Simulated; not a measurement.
# AlGaAs2: gaps of superlattices, part 2 of 4

Wanted: a short ladder of methods on each member of a series (AlGaAs2; superlattices).

PBEsol, HSE06 and G0W0, plane waves, PAW. Known limits of the many-body steps: not at the basis limit; no spin-orbit coupling; coarse k mesh.

So far. Step 3 (AlGaAs2, (GaAs)1(AlAs)1 along [001]: G0W0): The gap on the mesh goes from 1.00 eV to 1.78 eV, a correction of +0.77 eV. Between the two edge states, bare exchange in place of the xc potential would open the gap by 5.66 eV, and correlation takes back 4.90 eV. Step 4 (AlGaAs2, (GaAs)1(AlAs)1 along [001]: HSE06): The gap stands +0.87 eV against PBEsol, and the conduction bottom moves to (0.000, 0.500, 0.500).

The structure was built from a prototype and need not be the compound's stable phase.

### Step 5. AlGaAs2, (GaAs)1(AlAs)1 along [001]: PBEsol+SOC

The many-body steps leave out spin-orbit coupling, so its effect is taken from a two-component run, with twice the bands.

This step: DFT, PBEsol with spin-orbit coupling, plane waves, PAW.

Contents of input.yaml:

```yaml
crystal:
  lattice:
    - [4.01296371, 0.0, 0.0]
    - [0.0, 4.0129615561, 0.0]
    - [0.0, 0.0, 5.6531360354]
  atoms:
    - { symbol: Ga, position: [0.0, 0.0, 0.124869138] }
    - { symbol: As, position: [0.5, 0.0, 0.3751067991] }
    - { symbol: Al, position: [0.5, 0.5, 0.6248211407] }
    - { symbol: As, position: [0.0, 0.5, 0.8745754091] }
kpoints:
  mp_grid: { grid: [6, 6, 4] }
  band_path:
    path:
      - [0.0, 0.0, 0.0]
      - [0.5, 0.0, 0.0]
      - [0.5, 0.5, 0.0]
      - [0.0, 0.5, 0.0]
      - [0.0, 0.0, 0.5]
      - [0.5, 0.0, 0.5]
      - [0.5, 0.5, 0.5]
      - [0.0, 0.5, 0.5]
    npoints: 1
hamiltonian:
  xc: pbesol
  pseudopotentials: { kind: paw_fr, paw: { folder: "./paw" } }
scf:
  occupations: { method: fermi_dirac, width: 0.02 }
  n_extra_bands: 10
magnetization:
  noncollinear: true
  spin_orbit: true
output:
  eigenvalues: true
  forces: true
  stress: true
  write_density: true
  write_potential: true
  elf: true
  volumetric_format: npy
```

Started as:

```bash
$ dft run input.yaml --threads 3 --pin off --max-ram 92160MiB --backend cuda --events-out ev --progress --plain --runs-dir out --devices 1 --max-vram 13GiB
```

Numbers of over 12 decimals in the logs are rounded to 6 here.

Log:

```text
[...]
GPUs: using 1 of 1 available (devices: 1).
[...]
non-collinear run that drives no moment, with spin-orbit: no starting moment large enough to seed its density (crystal.atoms[].spin), no starting occupations that ask for one, no magnetisation constraint and no magnetic field, so the semilocal B_xc is pinned to zero
[...]
GPU FFT provider: cuFFT
GPU libraries: cuBLAS 13.8.2, cuFFT 12.4.0, cuSOLVER 12.3.4
Crystal: 4 atoms, lattice volume = 91.037 Å³
Basis set: ecut = 420 eV, 1787 PW (Γ), exchange–correlation on 54×54×80 points (8 copies of the dense FFT grid, shifted against one another)
Bands: 56, of which v1, the nominal top of the filled ones, is band 46 counted from 1 (45 counted from 0)
Symmetry: 4 space group operations + 4 with time reversal
[...]
k-points: 48 of 144 (time reversal used)
[...]
--- Forces (eV/Å), atoms counted from 1 ---
  atom   1  Ga     0.00000000     0.00000000    -0.00207031
  atom   2  As     0.00000000     0.00000000    -0.00096162
  atom   3  Al     0.00000000     0.00000000     0.00172660
  atom   4  As     0.00000000     0.00000000     0.00130520
  max |Σ_I F_I| component: 1.33e-7 eV/Å
--- Stress (GPa, compression-positive) ---
       -0.006218       0.000000       0.000000
        0.000000      -0.006974       0.000000
        0.000000       0.000000      -0.006572
  P = ⅓ Tr σ = -0.0066 GPa (-0.066 kbar)
--- Band table (eV; the first three rows and the last of 48) ---
  k-point 0: bands = [... 42 lower, 6.9100, 6.9100, 6.9310, 6.9310, 7.8400, 7.8400, 8.2347, 8.2347, ... 6 higher]
  k-point 1: bands = [... 42 lower, 6.1762, 6.1762, 6.3382, 6.3382, 8.2821, 8.2821, 9.1686, 9.1686, ... 6 higher]
  k-point 2: bands = [... 42 lower, 5.3585, 5.3585, 5.4869, 5.4869, 8.8005, 8.8005, 9.2022, 9.2022, ... 6 higher]
  k-point 47: bands = [... 42 lower, 3.7452, 3.7452, 3.7586, 3.7586, 11.2304, 11.2304, 11.2430, 11.2430, ... 6 higher]
[key lines of the parts left out:]
SCF converged after 9 iterations
Magnetization: |M| = 0.0000 μB,  M = (+0.0000, +0.0000, +0.0000) μB
Free energy (F): -13895.609863 eV
Fermi energy:    7.380527 eV
```

Wall time 17 s (1 × NVIDIA H100 80GB HBM3 (shared by 6 runs) with 3 threads of AMD EPYC 7R13 (Zen 3), shared host); peak memory 1.2 GiB.

This step gave:

```
pressure             : -0.006588 GPa
gap                  : 0.9090 eV
valence top at       : Γ
conduction bottom at : Γ
least direct gap     : 0.9090 eV
```

The gap stands −0.10 eV against PBEsol.

### Step 6. AlGaAs2, (GaAs)2(AlAs)2 along [001]: PBEsol

This step: DFT, PBEsol, plane waves, PAW.

Contents of input.yaml:

```yaml
crystal:
  lattice:
    - [4.0121004254, 0.0, 0.0]
    - [0.0, 4.0121774824, 0.0]
    - [0.0, 0.0, 11.3080197639]
  atoms:
    - { symbol: Ga, position: [0.0, 0.0, 0.0626448666] }
    - { symbol: As, position: [0.5, 0.0, 0.1872745596] }
    - { symbol: Ga, position: [0.5, 0.5, 0.3118934675] }
    - { symbol: As, position: [0.0, 0.5, 0.4369768512] }
    - { symbol: Al, position: [0.0, 0.0, 0.5619357869] }
    - { symbol: As, position: [0.5, 0.0, 0.6872607466] }
    - { symbol: Al, position: [0.5, 0.5, 0.8125828688] }
    - { symbol: As, position: [0.0, 0.5, 0.9375483135] }
kpoints:
  mp_grid: { grid: [6, 6, 2] }
  band_path:
    path:
      - [[0.0, 0.0, 0.0], [0.5, 0.0, 0.0], [0.5, 0.5, 0.0], [0.0, 0.5, 0.0], [0.0, 0.0, 0.0], [0.0, 0.0, 0.5], [0.5, 0.0, 0.5], [0.5, 0.5, 0.5], [0.0, 0.5, 0.5], [0.0, 0.0, 0.5]]
      - [[0.5, 0.0, 0.0], [0.5, 0.0, 0.5]]
      - [[0.0, 0.5, 0.0], [0.0, 0.5, 0.5]]
      - [[0.5, 0.5, 0.0], [0.5, 0.5, 0.5]]
    npoints: 10
hamiltonian:
  xc: pbesol
  pseudopotentials: { kind: paw, paw: { folder: "./paw" } }
scf:
  occupations: { method: fermi_dirac, width: 0.02 }
  n_extra_bands: 6
output:
  eigenvalues: true
  forces: true
  stress: true
  write_density: true
  write_potential: true
  elf: true
  volumetric_format: npy
```

Log:

```text
[...]
k-point 0: bands = [... 42 lower, 5.3213, 6.8422, 6.8423, 6.8436, 7.9132, 8.1742, 8.6403, 9.1232, ... 2 higher]
  k-point 1: bands = [... 42 lower, 6.1327, 6.1328, 6.3802, 6.3804, 8.2245, 8.5430, 9.0572, 9.1152, ... 2 higher]
  k-point 2: bands = [... 42 lower, 5.4194, 5.4386, 6.2569, 6.7531, 8.5604, 9.0431, 9.5158, 9.7278, ... 2 higher]
  k-point 31: bands = [... 42 lower, 4.0033, 4.0384, 4.0605, 4.0833, 9.0114, 9.2413, 9.3356, 9.5661, ... 2 higher]
[key lines of the parts left out:]
SCF converged after 9 iterations
Free energy (F): -27790.597931 eV
Fermi energy:    7.389079 eV
P = ⅓ Tr σ = -0.0042 GPa (-0.042 kbar)
```

The job ended after 17 s (1 × NVIDIA H100 80GB HBM3 (shared by 6 runs) with 3 threads; peak memory 1.1 GiB).

This step gave:

| Item | Value |
| --- | --- |
| pressure | -0.004188 GPa |
| gap | 1.070 eV |
| valence top at | Γ |
| conduction bottom at | Γ |
| least direct gap | 1.070 eV |

The gap is direct, at Γ.

The electronic bands at the labelled points (eV, zero at the top of the highest nominally filled band):

```csv
point,band 43,band 44,band 45,band 46,band 47,band 48,band 49,band 50
Γ,-1.52,0.00,0.00,0.00,1.07,1.33,1.80,2.28
halfway,-1.30,-1.28,-1.18,-0.22,1.96,2.35,2.58,3.01
X,-0.98,-0.97,-0.97,-0.96,1.42,1.45,3.04,3.04
halfway,-2.27,-2.26,-1.74,-1.74,2.64,2.65,3.05,3.14
S,-2.42,-2.41,-2.41,-2.41,1.32,1.35,1.88,1.88
halfway,-2.27,-2.26,-1.74,-1.73,2.64,2.65,3.05,3.14
Y,-0.98,-0.97,-0.97,-0.96,1.42,1.45,3.04,3.04
halfway,-1.30,-1.28,-1.18,-0.22,1.96,2.35,2.58,3.01
Γ,-1.52,0.00,0.00,0.00,1.07,1.33,1.80,2.28
halfway,-1.08,-0.66,-0.17,-0.17,1.34,1.69,1.85,2.03
Z,-0.71,-0.71,-0.46,-0.46,1.38,1.70,2.21,2.27
halfway,-0.68,-0.60,-0.54,-0.49,1.63,2.09,2.30,2.44
U,-1.10,-1.06,-1.00,-0.98,2.16,2.22,2.76,2.79
halfway,-1.84,-1.83,-1.80,-1.80,2.11,2.17,2.46,2.49
R,-2.84,-2.81,-2.78,-2.76,2.17,2.40,2.49,2.72
halfway,-1.84,-1.83,-1.80,-1.80,2.11,2.17,2.46,2.49
T,-1.10,-1.06,-1.00,-0.98,2.16,2.22,2.76,2.79
halfway,-0.68,-0.60,-0.54,-0.49,1.63,2.09,2.30,2.44
Z,-0.71,-0.71,-0.46,-0.46,1.38,1.70,2.21,2.27
jump to X,-0.98,-0.97,-0.97,-0.96,1.42,1.45,3.04,3.04
halfway,-1.11,-1.07,-0.99,-0.97,1.75,1.79,2.96,2.97
U,-1.10,-1.06,-1.00,-0.98,2.16,2.22,2.76,2.79
jump to Y,-0.98,-0.97,-0.97,-0.96,1.42,1.45,3.04,3.04
halfway,-1.11,-1.07,-0.99,-0.97,1.75,1.79,2.96,2.97
T,-1.10,-1.06,-1.00,-0.98,2.16,2.22,2.76,2.79
jump to S,-2.42,-2.41,-2.41,-2.41,1.32,1.35,1.88,1.88
```

It takes space group P-4m2 (No. 115, tetragonal). Conventional cell: a = 4.012 Å, b = 4.012 Å, c = 11.308 Å, α = 90.00°, β = 90.00°, γ = 90.00°. Nearest to Ga lie 4 As at 2.45 Å. Nearest to As lie 4 Ga at 2.45 Å. As has 2 Al at 2.45 Å and 2 Ga at 2.45 Å nearest. Al has 4 As at 2.45 to 2.46 Å nearest. Nearest to As lie 4 Al at 2.46 Å. It derives from GaAs. Farther neighbours are not listed.

The structure was relaxed with PBEsol.

### Step 7. AlGaAs2, (GaAs)2(AlAs)2 along [001]: G0W0

This step: G0W0 on PBEsol, plane waves, PAW.

input.yaml, the sections that differ from step 6:

```yaml
kpoints:
  mp_grid: { grid: [4, 4, 2] }
scf:
  occupations: { method: fixed }
gw:
  n_empty_bands: 543
  ecut_chi: 120.0
  qp_bands: [v2, c2]
  qp_kpoints: band_edges
  screening: { model: contour_deformation }
# crystal, hamiltonian: as in step 6
# output: removed
```

Log:

```text
[...]
GPUs: using 1 of 1 available (devices: 1).
[...]
GPU FFT provider: cuFFT
GPU libraries: cuBLAS 13.8.2, cuFFT 12.4.0, cuSOLVER 12.3.4
Crystal: 8 atoms, lattice volume = 182.028 Å³
Basis set: ecut = 420 eV, 3549 PW (Γ)
Bands: 56, of which v1, the nominal top of the filled ones, is band 46 counted from 1 (45 counted from 0)
Symmetry: 4 space group operations
[...]
k-points: 18 of 32
[...]
1    48      8.5476    -6.8244    -3.8138   -10.7344  0.7777     8.6439     8.6436  root
[...]
16    45      4.4408   -15.4235     1.9899   -12.8767  0.7349     3.8731     3.8839  root
    16    46      4.4408   -15.4235     1.9899   -12.8767  0.7349     3.8731     3.8839  root
    16    47      8.1647    -6.0703    -3.6960    -9.8322  0.7806     8.2307     8.2306  root
    16    48      8.1998    -6.1408    -3.6995    -9.9048  0.7809     8.2644     8.2643  root
[key lines of the parts left out:]
SCF converged after 9 iterations
Free energy (F): -27790.415882 eV
Fermi energy:    6.857817 eV
```

Elapsed: 43 s, on 1 × NVIDIA H100 80GB HBM3 (shared by 6 runs) with 3 threads; peak memory 2.6 GiB; 47 s of CPU time.

Numbers from this step:

- bands summed: 589
- RPA ε∞ on this mesh (eigenvalues): 17.17, 19.80, 19.80
- plane waves in the screening matrix: 529
- G0W0 gap on the mesh: 1.859 eV
- k of the valence top: 0, 0, 0
- k of the conduction bottom: -0.5, -0.5, 0
- starting gap on the mesh: 1.064 eV
- least direct G0W0 gap on the computed points: 1.901 eV

The gap on the mesh goes from 1.06 eV to 1.86 eV, a correction of +0.79 eV, though a band edge has moved to another state.

### Step 8. AlGaAs2, (GaAs)2(AlAs)2 along [001]: HSE06

This step: DFT, HSE06, plane waves, PAW.

Changes to input.yaml since step 7:

```diff
@@ -16,4 +16,15 @@
   mp_grid: { grid: [4, 4, 2] }
+  band_path:
+    path:
+      - [0.0, 0.0, 0.0]
+      - [0.5, 0.0, 0.0]
+      - [0.5, 0.5, 0.0]
+      - [0.0, 0.5, 0.0]
+      - [0.0, 0.0, 0.5]
+      - [0.5, 0.0, 0.5]
+      - [0.5, 0.5, 0.5]
+      - [0.0, 0.5, 0.5]
+    npoints: 1
 hamiltonian:
-  xc: pbesol
+  xc: hse06
   pseudopotentials: { kind: paw, paw: { folder: "./paw" } }
@@ -21,7 +32,4 @@
   occupations: { method: fixed }
-gw:
-  n_empty_bands: 543
-  ecut_chi: 120.0
-  qp_bands: [v2, c2]
-  qp_kpoints: band_edges
-  screening: { model: contour_deformation }
+  n_extra_bands: 6
+output:
+  eigenvalues: true
```

Log:

```text
[...]
GPUs: using 1 of 1 available (devices: 1).
[...]
GPU FFT provider: cuFFT
GPU libraries: cuBLAS 13.8.2, cuFFT 12.4.0, cuSOLVER 12.3.4
Crystal: 8 atoms, lattice volume = 182.028 Å³
Basis set: ecut = 420 eV, 3549 PW (Γ)
Bands: 52, of which v1, the nominal top of the filled ones, is band 46 counted from 1 (45 counted from 0)
Symmetry: 4 space group operations
[...]
k-points: 18 of 32
[...]
E sigma→0 (E₀):  -28075.734711 eV
Fermi energy:    6.553199 eV
[...]
--- Band table (eV; the first three rows and the last of 18) ---
  k-point 0: bands = [... 42 lower, 4.8912, 6.5289, 6.5290, 6.5532, 8.5342, 8.6434, 9.1082, 9.5904, ... 2 higher]
  k-point 1: bands = [... 42 lower, 5.7735, 5.7736, 6.0465, 6.0467, 8.6630, 8.9763, 9.5914, 9.6218, ... 2 higher]
  k-point 2: bands = [... 42 lower, 5.1303, 5.1515, 5.3110, 6.2874, 9.2812, 9.7663, 9.9567, 10.4557, ... 2 higher]
  k-point 17: bands = [... 42 lower, 3.5085, 3.5314, 3.5581, 3.5694, 9.4678, 9.7051, 9.7969, 10.0345, ... 2 higher]
[key lines of the parts left out:]
Free energy (F): -28075.734711 eV
```

The job ended after 52 s (1 × NVIDIA H100 80GB HBM3 (shared by 6 runs) with 3 threads; peak memory 1.5 GiB; 45 s of CPU time).

Numbers from this step:

| Property | Result |
| --- | --- |
| gap | 1.981 eV |
| valence top at | Γ |
| conduction bottom at | Γ |
| least direct gap | 1.981 eV |

The gap stands +0.91 eV against PBEsol.

### Step 9. AlGaAs2, (GaAs)2(AlAs)2 along [001]: PBEsol+SOC

This step: DFT, PBEsol with spin-orbit coupling, plane waves, PAW.

Changes to input.yaml since step 8:

```diff
@@ -15,3 +15,3 @@
 kpoints:
-  mp_grid: { grid: [4, 4, 2] }
+  mp_grid: { grid: [6, 6, 2] }
   band_path:
@@ -28,8 +28,13 @@
 hamiltonian:
-  xc: hse06
-  pseudopotentials: { kind: paw, paw: { folder: "./paw" } }
+  xc: pbesol
+  pseudopotentials: { kind: paw_fr, paw: { folder: "./paw" } }
 scf:
-  occupations: { method: fixed }
-  n_extra_bands: 6
+  occupations: { method: fermi_dirac, width: 0.02 }
+  n_extra_bands: 12
+magnetization:
+  noncollinear: true
+  spin_orbit: true
 output:
   eigenvalues: true
+  forces: true
+  stress: true
```

Log:

```text
[...]
GPUs: using 1 of 1 available (devices: 1).
[...]
GPU FFT provider: cuFFT
GPU libraries: cuBLAS 13.8.2, cuFFT 12.4.0, cuSOLVER 12.3.4
Crystal: 8 atoms, lattice volume = 182.028 Å³
Basis set: ecut = 420 eV, 3549 PW (Γ), exchange–correlation on 54×54×160 points (8 copies of the dense FFT grid, shifted against one another)
[...]
k-point 0: bands = [... 88 lower, 6.9462, 6.9462, 6.9471, 6.9471, 7.9146, 7.9146, 8.1741, 8.1741, ... 8 higher]
  k-point 1: bands = [... 88 lower, 6.3013, 6.3013, 6.4667, 6.4667, 8.2242, 8.2242, 8.5428, 8.5428, ... 8 higher]
  k-point 2: bands = [... 88 lower, 6.2171, 6.2648, 6.7672, 6.7722, 8.5561, 8.5640, 9.0349, 9.0517, ... 8 higher]
  k-point 31: bands = [... 88 lower, 4.0689, 4.0689, 4.1006, 4.1006, 9.0094, 9.0094, 9.2393, 9.2393, ... 8 higher]
[key lines of the parts left out:]
SCF converged after 9 iterations
Magnetization: |M| = 0.0000 μB,  M = (+0.0000, +0.0000, +0.0000) μB
Free energy (F): -27791.235098 eV
Fermi energy:    7.437576 eV
P = ⅓ Tr σ = -0.0097 GPa (-0.097 kbar)
```

Run time: 26 s. Hardware: 1 × NVIDIA H100 80GB HBM3 (shared by 6 runs) with 3 threads; peak memory 1.1 GiB.

Numbers from this step:

```
pressure             : -0.009731 GPa
gap                  : 0.9674 eV
valence top at       : Γ
conduction bottom at : Γ
least direct gap     : 0.9674 eV
```

The gap stands −0.10 eV against PBEsol.

### Step 10. AlGaAs2, (GaAs)3(AlAs)3 along [001]: PBEsol

This step: DFT, PBEsol, plane waves, PAW.

Contents of input.yaml:

```yaml
crystal:
  lattice:
    - [4.0119392945, 0.0, 0.0]
    - [0.0, 4.0119825567, 0.0]
    - [0.0, 0.0, 16.9639990008]
  atoms:
    - { symbol: Ga, position: [0.0, 0.0, 0.041883131] }
    - { symbol: As, position: [0.5, 0.0, 0.1250030985] }
    - { symbol: Ga, position: [0.5, 0.5, 0.2080747316] }
    - { symbol: As, position: [0.0, 0.5, 0.2911462969] }
    - { symbol: Ga, position: [0.0, 0.0, 0.3742615825] }
    - { symbol: As, position: [0.5, 0.0, 0.4576570677] }
    - { symbol: Al, position: [0.5, 0.5, 0.5409535735] }
    - { symbol: As, position: [0.0, 0.5, 0.6244927567] }
    - { symbol: Al, position: [0.0, 0.0, 0.7080706728] }
    - { symbol: As, position: [0.5, 0.0, 0.7916495587] }
    - { symbol: Al, position: [0.5, 0.5, 0.8751865784] }
    - { symbol: As, position: [0.0, 0.5, 0.958483386] }
kpoints:
  mp_grid: { grid: [6, 6, 2] }
  band_path:
    path:
      - [[0.0, 0.0, 0.0], [0.5, 0.0, 0.0], [0.5, 0.5, 0.0], [0.0, 0.5, 0.0], [0.0, 0.0, 0.0], [0.0, 0.0, 0.5], [0.5, 0.0, 0.5], [0.5, 0.5, 0.5], [0.0, 0.5, 0.5], [0.0, 0.0, 0.5]]
      - [[0.5, 0.0, 0.0], [0.5, 0.0, 0.5]]
      - [[0.0, 0.5, 0.0], [0.0, 0.5, 0.5]]
      - [[0.5, 0.5, 0.0], [0.5, 0.5, 0.5]]
    npoints: 10
hamiltonian:
  xc: pbesol
  pseudopotentials: { kind: paw, paw: { folder: "./paw" } }
scf:
  occupations: { method: fermi_dirac, width: 0.02 }
  n_extra_bands: 8
output:
  eigenvalues: true
  forces: true
  stress: true
  write_density: true
  write_potential: true
  elf: true
  volumetric_format: npy
```

Log:

```text
[...]
GPUs: using 1 of 1 available (devices: 1).
[...]
GPU FFT provider: cuFFT
GPU libraries: cuBLAS 13.8.2, cuFFT 12.4.0, cuSOLVER 12.3.4
Crystal: 12 atoms, lattice volume = 273.050 Å³
Basis set: ecut = 420 eV, 5297 PW (Γ), exchange–correlation on 54×54×240 points (8 copies of the dense FFT grid, shifted against one another)
[...]
k-point 0: bands = [... 65 lower, 5.9417, 6.8498, 6.8606, 6.8607, 7.9287, 8.1207, 8.4934, 8.5858, ... 4 higher]
  k-point 1: bands = [... 65 lower, 6.4145, 6.4146, 6.6830, 6.6831, 8.0884, 8.4110, 8.7072, 8.8173, ... 4 higher]
  k-point 2: bands = [... 65 lower, 6.0369, 6.1139, 6.3115, 6.7711, 8.5475, 8.9478, 9.0519, 9.0909, ... 4 higher]
  k-point 31: bands = [... 65 lower, 4.2099, 4.2100, 4.2355, 4.2355, 8.5460, 8.5460, 8.8660, 8.8660, ... 4 higher]
[key lines of the parts left out:]
SCF converged after 11 iterations
Free energy (F): -41685.908296 eV
Fermi energy:    7.404315 eV
P = ⅓ Tr σ = -0.0043 GPa (-0.043 kbar)
```

Elapsed: 30 s, on 1 × NVIDIA H100 80GB HBM3 (shared by 6 runs) with 3 threads; peak memory 1.2 GiB; 13 s of CPU time.

Numbers from this step:

```yaml
pressure: -0.004302 GPa
gap: 1.068 eV
valence_top_at: Γ
conduction_bottom_at: Γ
least_direct_gap: 1.068 eV
```

The gap is direct, at Γ.

The electronic bands at the labelled points (eV, zero at the top of the highest nominally filled band):

```csv
point,band 66,band 67,band 68,band 69,band 70,band 71,band 72,band 73
Γ,-0.92,-0.01,0.00,0.00,1.07,1.26,1.63,1.73
halfway,-0.82,-0.70,-0.68,-0.22,1.86,1.92,1.98,2.45
X,-1.07,-1.02,-0.99,-0.98,1.72,1.92,2.04,2.36
halfway,-1.78,-1.78,-1.75,-1.74,2.31,2.48,2.52,2.59
S,-2.44,-2.43,-2.43,-2.42,1.31,1.31,1.73,2.04
halfway,-1.78,-1.78,-1.75,-1.74,2.31,2.48,2.52,2.59
Y,-1.07,-1.02,-0.99,-0.98,1.72,1.92,2.04,2.36
halfway,-0.82,-0.70,-0.68,-0.22,1.86,1.92,1.98,2.45
Γ,-0.92,-0.01,0.00,0.00,1.07,1.26,1.63,1.73
halfway,-0.63,-0.36,-0.07,-0.07,1.22,1.44,1.58,1.81
Z,-0.45,-0.45,-0.18,-0.18,1.23,1.55,1.85,1.96
halfway,-0.81,-0.71,-0.52,-0.31,1.86,2.02,2.16,2.26
U,-1.00,-0.98,-0.97,-0.97,1.27,1.57,2.54,2.77
halfway,-1.98,-1.97,-1.75,-1.75,2.10,2.23,2.32,2.47
R,-2.65,-2.65,-2.63,-2.63,1.69,1.69,2.01,2.01
halfway,-1.98,-1.97,-1.75,-1.75,2.10,2.23,2.32,2.47
T,-1.00,-0.98,-0.97,-0.97,1.27,1.57,2.54,2.77
halfway,-0.81,-0.71,-0.52,-0.31,1.86,2.02,2.17,2.26
Z,-0.45,-0.45,-0.18,-0.18,1.23,1.55,1.85,1.96
jump to X,-1.07,-1.02,-0.99,-0.98,1.72,1.92,2.04,2.36
halfway,-1.07,-1.02,-0.98,-0.98,1.44,1.71,2.33,2.59
U,-1.00,-0.98,-0.97,-0.97,1.27,1.57,2.54,2.77
jump to Y,-1.07,-1.02,-0.99,-0.98,1.72,1.92,2.04,2.36
halfway,-1.07,-1.02,-0.98,-0.98,1.44,1.71,2.33,2.59
T,-1.00,-0.98,-0.97,-0.97,1.27,1.57,2.54,2.77
jump to S,-2.44,-2.43,-2.43,-2.42,1.31,1.31,1.73,2.04
```

The cell holds 12 atoms: 3 Ga, 6 As and 3 Al. Its edges and angles: a = 4.012 Å, b = 4.012 Å, c = 16.964 Å, α = 90.0°, β = 90.0°, γ = 90.0°. It derives from GaAs. Regions: GaAs, 6 atoms (3 Ga and 3 As); AlAs, 6 atoms (3 Al and 3 As). The structure's axis is c.

The structure was relaxed with PBEsol.

[end of part 2 of 4]

[Paths, hosts, dates, memory and timing lines, banners, echoed tables and standing remarks are left out of the program output.]

[Logs are printed without paths, hosts, clocks, repeated set-up lines and the standing remarks that a program may print on its own settings, such as how far it seeks lower states.]

[Runs of the session that timed out or met a known fault of the program may be left out.]

[Cells called generated may have been cut or substituted from an entry of the Crystallography Open Database or the Materials Project.]

[Hosts, paths, dates, database ids (printed as entryN), source tags and the programs' standing remarks are cut or masked in the printed files.]
